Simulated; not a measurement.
# Sb (honeycomb bilayer): the gap up the ladder of methods

Aim: the gap of Sb (honeycomb bilayer) at several levels of theory on one structure, with the time that each takes.

Main program and level: unnamed code; density functionals, hybrids and G0W0, plane waves, PAW.

Report form: the programs' logs are mostly left out.

## Step 1: The structure

The cell holds 4 atoms: 4 Sb. Cell: a = 4.010 Å, b = 4.010 Å, c = 37.400 Å, α = 90.0°, β = 90.0°, γ = 120.0°. Regions: layer 1 (Sb-hc), 2 atoms (2 Sb); layer 2 (Sb-hc), 2 atoms (2 Sb). Vacuum lies along c.

As a file:

```cif
data_structure
_symmetry_space_group_name_H-M 'P 1'
_symmetry_Int_Tables_number 1
_cell_length_a 4.0103
_cell_length_b 4.0103
_cell_length_c 37.4000
_cell_angle_alpha 90.000
_cell_angle_beta 90.000
_cell_angle_gamma 120.000
_cell_volume 520.91
loop_
_atom_site_label
_atom_site_type_symbol
_atom_site_fract_x
_atom_site_fract_y
_atom_site_fract_z
_atom_site_occupancy
Sb1 Sb 0.33333 0.66667 0.44871 1
Sb2 Sb 0.66667 0.33333 0.40477 1
Sb3 Sb 0.66667 0.33333 0.59523 1
Sb4 Sb 0.33333 0.66667 0.55129 1
```

The structure was relaxed with PBEsol-D3(BJ). At the settings of the band run the largest force is still 0.07 eV/Å. The runs that relaxed it are not among those shown. Spin-orbit coupling is left out unless a step names it. The Coulomb interaction is cut off across the vacuum.

The logs state that the PAW files were generated under PBE.

## Step 2: PBEsol on the 6×6×1 mesh

Levels along a band path and on the mesh show where this functional puts the band edges.

This step: DFT, PBEsol, plane waves, PAW; PAW set soft_1.

Contents of input.yaml:

```yaml
crystal:
  lattice:
    - [4.0103421423, 0.0, 0.0]
    - [-2.0051710711, 3.4730581731, 0.0]
    - [0.0, 0.0, 37.4]
  atoms:
    - { symbol: Sb, position: [0.3333333333, 0.6666666667, 0.4487071665] }
    - { symbol: Sb, position: [0.6666666667, 0.3333333333, 0.4047697972] }
    - { symbol: Sb, position: [0.6666666667, 0.3333333333, 0.5952302028] }
    - { symbol: Sb, position: [0.3333333333, 0.6666666667, 0.5512928335] }
  periodic: [true, true, false]
kpoints:
  mp_grid: { grid: [6, 6, 1] }
  band_path:
    path:
      - [0, 0, 0]
      - [0.5, 0, 0]
      - [0.3333333333333, 0.3333333333333, 0]
      - [0, 0, 0]
    npoints: 10
hamiltonian:
  xc: pbesol
  pseudopotentials: { kind: paw, paw: { folder: soft_1 }, xc_functional: pbe }
scf:
  occupations: { method: fermi_dirac, width: 0.02 }
  n_extra_bands: 5
output:
  eigenvalues: true
  forces: true
  stress: true
  write_density: true
  write_potential: true
  elf: true
  volumetric_format: npy
```

On the command line:

```sh
$ dft run input.yaml --threads 4 --pin off --max-ram 17510MiB --backend cpu --events-out ev --progress --plain --runs-dir out
```

The job ended after 7.5 s (4 threads of Arm Neoverse V2, shared host; peak memory 0.93 GiB; 29 s of CPU time).

Numbers from this step:

* filled bands: 30
* gap: 0.7071 eV
* valence top at: Γ
* conduction bottom at: k = (0.000, 0.333, 0.000)
* least direct gap: 1.236 eV
* cell height: 37.40 Å
* thickness between outer atoms: 7.123 Å
* ionisation potential (top face): 4.658 eV
* electron affinity (top face): 3.951 eV

Over mesh and path the gap is 0.707 eV, from k = Γ to k = (0.000, 0.333, 0.000). The least direct gap found is 1.236 eV, at k = (0.250, 0.000, 0.000).

## Step 3: PBEsol+SOC on the 6×6×1 mesh

This run has two-component orbitals with spin-orbit coupling.

This step: DFT, PBEsol with spin-orbit coupling, plane waves, PAW; PAW set soft_1.

Contents of input.yaml:

```yaml
crystal:
  lattice:
    - [4.0103421423, 0.0, 0.0]
    - [-2.0051710711, 3.4730581731, 0.0]
    - [0.0, 0.0, 37.4]
  atoms:
    - { symbol: Sb, position: [0.3333333333, 0.6666666667, 0.4487071665] }
    - { symbol: Sb, position: [0.6666666667, 0.3333333333, 0.4047697972] }
    - { symbol: Sb, position: [0.6666666667, 0.3333333333, 0.5952302028] }
    - { symbol: Sb, position: [0.3333333333, 0.6666666667, 0.5512928335] }
  periodic: [true, true, false]
kpoints:
  mp_grid: { grid: [6, 6, 1] }
  band_path:
    path:
      - [0.0, 0.0, 0.0]
      - [0.5, 0.0, 0.0]
      - [0.3333333333, 0.3333333333, 0.0]
      - [0.0, 0.3333333333, 0.0]
      - [0.25, 0.0, 0.0]
    npoints: 1
hamiltonian:
  xc: pbesol
  pseudopotentials: { kind: paw_fr, paw: { folder: soft_1 }, xc_functional: pbe }
scf:
  occupations: { method: fermi_dirac, width: 0.02 }
  n_extra_bands: 10
magnetization:
  noncollinear: true
  spin_orbit: true
output:
  eigenvalues: true
  forces: true
  stress: true
```

Wall time 27 s (4 threads); peak memory 2.5 GiB.

Numbers from this step:

```
gap                             : 0.4289 eV
valence top at                  : Γ
conduction bottom at            : k = (0.000, 0.333, 0.000)
least direct gap                : 1.190 eV
cell height                     : 37.40 Å
thickness between outer atoms   : 7.123 Å
ionisation potential (top face) : 4.374 eV
electron affinity (top face)    : 3.945 eV
```

Over mesh and listed points the gap is 0.429 eV, from k = Γ to k = (0.000, 0.333, 0.000). The least direct gap found is 1.190 eV, at k = (0.250, 0.000, 0.000). PBEsol+SOC against PBEsol: 0.429 − 0.707 = −0.278 eV, with the same mesh, set of files (read in its fully relativistic form for the spin-orbit run) and cutoff, and both edges at the same k points. The spin-orbit run sees mesh and listed points alone, so its gap is an upper bound: the coupling can move an edge off these points, the more so as this crystal has no centre of inversion, and the change over the zone, its sign included where it is small, is not known.

## Step 4: HSE06 on the 3×3×1 mesh

HSE06 mixes in a quarter of exact exchange at short range.

This step: DFT, HSE06, plane waves, PAW; PAW set soft_1.

input.yaml: that of step 3 with these lines changed.

```diff
@@ -12,3 +12,3 @@
 kpoints:
-  mp_grid: { grid: [6, 6, 1] }
+  mp_grid: { grid: [3, 3, 1] }
   band_path:
@@ -22,13 +22,8 @@
 hamiltonian:
-  xc: pbesol
-  pseudopotentials: { kind: paw_fr, paw: { folder: soft_1 }, xc_functional: pbe }
+  xc: hse06
+  pseudopotentials: { kind: paw, paw: { folder: soft_1 } }
 scf:
-  occupations: { method: fermi_dirac, width: 0.02 }
-  n_extra_bands: 10
-magnetization:
-  noncollinear: true
-  spin_orbit: true
+  occupations: { method: fixed }
+  n_extra_bands: 5
 output:
   eigenvalues: true
-  forces: true
-  stress: true
```

It took 61 s on 4 threads; peak memory 5 GiB; 3.8 min of CPU time.

Numbers from this step:

```
gap                             : 1.311 eV
valence top at                  : Γ
conduction bottom at            : k = (0.000, 0.333, 0.000)
least direct gap                : 1.790 eV
ionisation potential (top face) : 4.859 eV
electron affinity (top face)    : 3.547 eV
exact-exchange fraction         : 0.25
```

Over mesh and listed points the gap is 1.311 eV, from k = Γ to k = (0.000, 0.333, 0.000). The least direct gap found is 1.790 eV, at k = (0.250, 0.000, 0.000). HSE06 against PBEsol: 1.311 − 0.707 = +0.604 eV. The runs also differ in mesh (6×6×1 and 3×3×1), so how much of this comes from the functional alone is not known.

## Step 5: G0W0@PBEsol, 6×6×1 mesh, 768 empty bands, screening to 75 eV, PAW set soft_1 files

G0W0 replaces the xc potential by a self-energy built once from the orbitals of the start. Levels are corrected in the window of bands that the input names, at points of the mesh.

This step: G0W0 on PBEsol, plane waves, PAW; PAW set soft_1.

Contents of input.yaml:

```yaml
crystal:
  lattice:
    - [4.0103421423, 0.0, 0.0]
    - [-2.0051710711, 3.4730581731, 0.0]
    - [0.0, 0.0, 37.4]
  atoms:
    - { symbol: Sb, position: [0.3333333333, 0.6666666667, 0.4487071665] }
    - { symbol: Sb, position: [0.6666666667, 0.3333333333, 0.4047697972] }
    - { symbol: Sb, position: [0.6666666667, 0.3333333333, 0.5952302028] }
    - { symbol: Sb, position: [0.3333333333, 0.6666666667, 0.5512928335] }
  periodic: [true, true, false]
kpoints:
  mp_grid: { grid: [6, 6, 1] }
hamiltonian:
  xc: pbesol
  pseudopotentials: { kind: paw, paw: { folder: soft_1 }, xc_functional: pbe }
scf:
  occupations: { method: fixed }
  convergence: { dr2_threshold: 1.0e-10 }
gw:
  n_empty_bands: 768
  ecut_chi: 75.0
  qp_bands: [v2, c2]
  qp_kpoints: band_edges
  screening: { model: contour_deformation }
```

Elapsed: 18 min, on 4 threads; peak memory 11 GiB; 69 min of CPU time.

This step gave:

* bands summed: 798
* plane waves in the screening matrix: 755
* G0W0 gap over the corrected points: 1.248 eV
* k of the valence top: 0, 0, 0
* k of the conduction bottom: 0, 0.3333, 0
* starting gap on the mesh: 0.7072 eV
* Z at the valence top: 0.7335
* Z at the conduction bottom: 0.7448
* least direct G0W0 gap over the corrected points: 2.022 eV

Over 6 of 7 irreducible mesh points the G0W0 gap is 1.248 eV, from k = Γ to k = (0.000, 0.333, 0.000). The PBEsol gap of this run on the mesh is 0.707 eV. The two states that bound the G0W0 gap lie that far apart at the start, so the correction of the gap is 1.248 − 0.707 = +0.541 eV.

## Step 6: The ladder

Each gap is the least one over the points named; times are wall times on shared hosts, not benchmarks. A G0W0 time includes the run's own self-consistent start. Runs with listed points see these and the mesh alone, so an edge that moves elsewhere is missed. Rows marked * are further runs, not shown as steps, whose inputs differ from the G0W0 step on the same start in the columns given; solver thresholds can differ too.

```
       level   mesh       files, cutoff  bands summed, screening                          points  gap (eV)  valence top      conduction bottom  least direct gap (eV)     time
      PBEsol  6×6×1  soft_1 PAW, 420 eV                        -                   mesh and path     0.707            Γ  (0.000, 0.333, 0.000)                  1.236    7.5 s
  PBEsol+SOC  6×6×1  soft_1 PAW, 420 eV                        -          mesh and listed points     0.429            Γ  (0.000, 0.333, 0.000)                  1.190     27 s
       HSE06  3×3×1  soft_1 PAW, 420 eV                        -          mesh and listed points     1.311            Γ  (0.000, 0.333, 0.000)                  1.790     61 s
G0W0@PBEsol*  6×6×1  soft_1 PAW, 420 eV               340, 41 eV  6 of 7 irreducible mesh points     1.078            Γ  (0.000, 0.333, 0.000)                  1.922  2.8 min
 G0W0@PBEsol  6×6×1  soft_1 PAW, 420 eV               798, 75 eV  6 of 7 irreducible mesh points     1.248            Γ  (0.000, 0.333, 0.000)                  2.022   18 min
```

## Step 7: What came out

```yaml
pbesol_over_mesh_and_path: 0.707 eV
pbesol_soc_over_mesh_and_listed_points: 0.429 eV
hse06_over_mesh_and_listed_points: 1.311 eV
g0w0_pbesol_798_bands_6x6x1_over_6_of_7_irreducible_mesh_points: 1.248 eV
known_limits: finite bands, screening cutoff and k mesh; no spin-orbit coupling in G0W0
```

What this shows: The rows run from 0.429 eV (PBEsol+SOC) to 1.311 eV (HSE06). They differ in mesh, bands and screening cutoff of G0W0 and the points over which the gap was sought as well as in level, so only pairs that share these are like for like. PBEsol+SOC against PBEsol: 0.429 − 0.707 = −0.278 eV, with the same mesh, set of files (read in its fully relativistic form for the spin-orbit run) and cutoff, and both edges at the same k points. The spin-orbit run sees mesh and listed points alone, so its gap is an upper bound: the coupling can move an edge off these points, the more so as this crystal has no centre of inversion, and the change over the zone, its sign included where it is small, is not known. G0W0@PBEsol (798 bands, 6×6×1) moves the gap of its own start on the mesh by 1.248 − 0.707 = +0.541 eV, between the same two levels. Both edges that PBEsol shows over mesh and path lie at k points where levels were corrected. Levels at other points were not corrected, so a lower G0W0 gap elsewhere in the zone is not ruled out. What spin-orbit coupling does to the G0W0 levels was not computed, so no sum with the G0W0 gap is formed. For G0W0@PBEsol: from 340 bands and 41 eV to 798 bands and 75 eV the gap moves by 1.248 − 1.078 = +0.170 eV; bands and screening cutoff rise together, so their parts are not told apart. Two runs can't test a law of convergence, so the limit is not known. The G0W0 runs are scalar-relativistic. No pair of G0W0 runs that differ in the mesh alone is shown (6×6×1 is a supercell whose nearest images lie 24 Å apart), so the error from the mesh is not known here. G0W0 is shown with one set of atomic data (soft_1 PAW), so the error from the files is not known here.

[Paths, hosts, dates, memory and timing lines, banners, echoed tables and standing remarks are left out of the program output.]

[Logs are printed without paths, hosts, clocks, repeated set-up lines and the standing remarks that a program may print on its own settings, such as how far it seeks lower states.]

[Runs of the session that timed out or met a known fault of the program may be left out.]

[Cells called generated may have been cut or substituted from an entry of the Crystallography Open Database or the Materials Project.]

[Hosts, paths, dates, database ids (printed as entryN), source tags and the programs' standing remarks are cut or masked in the printed files.]
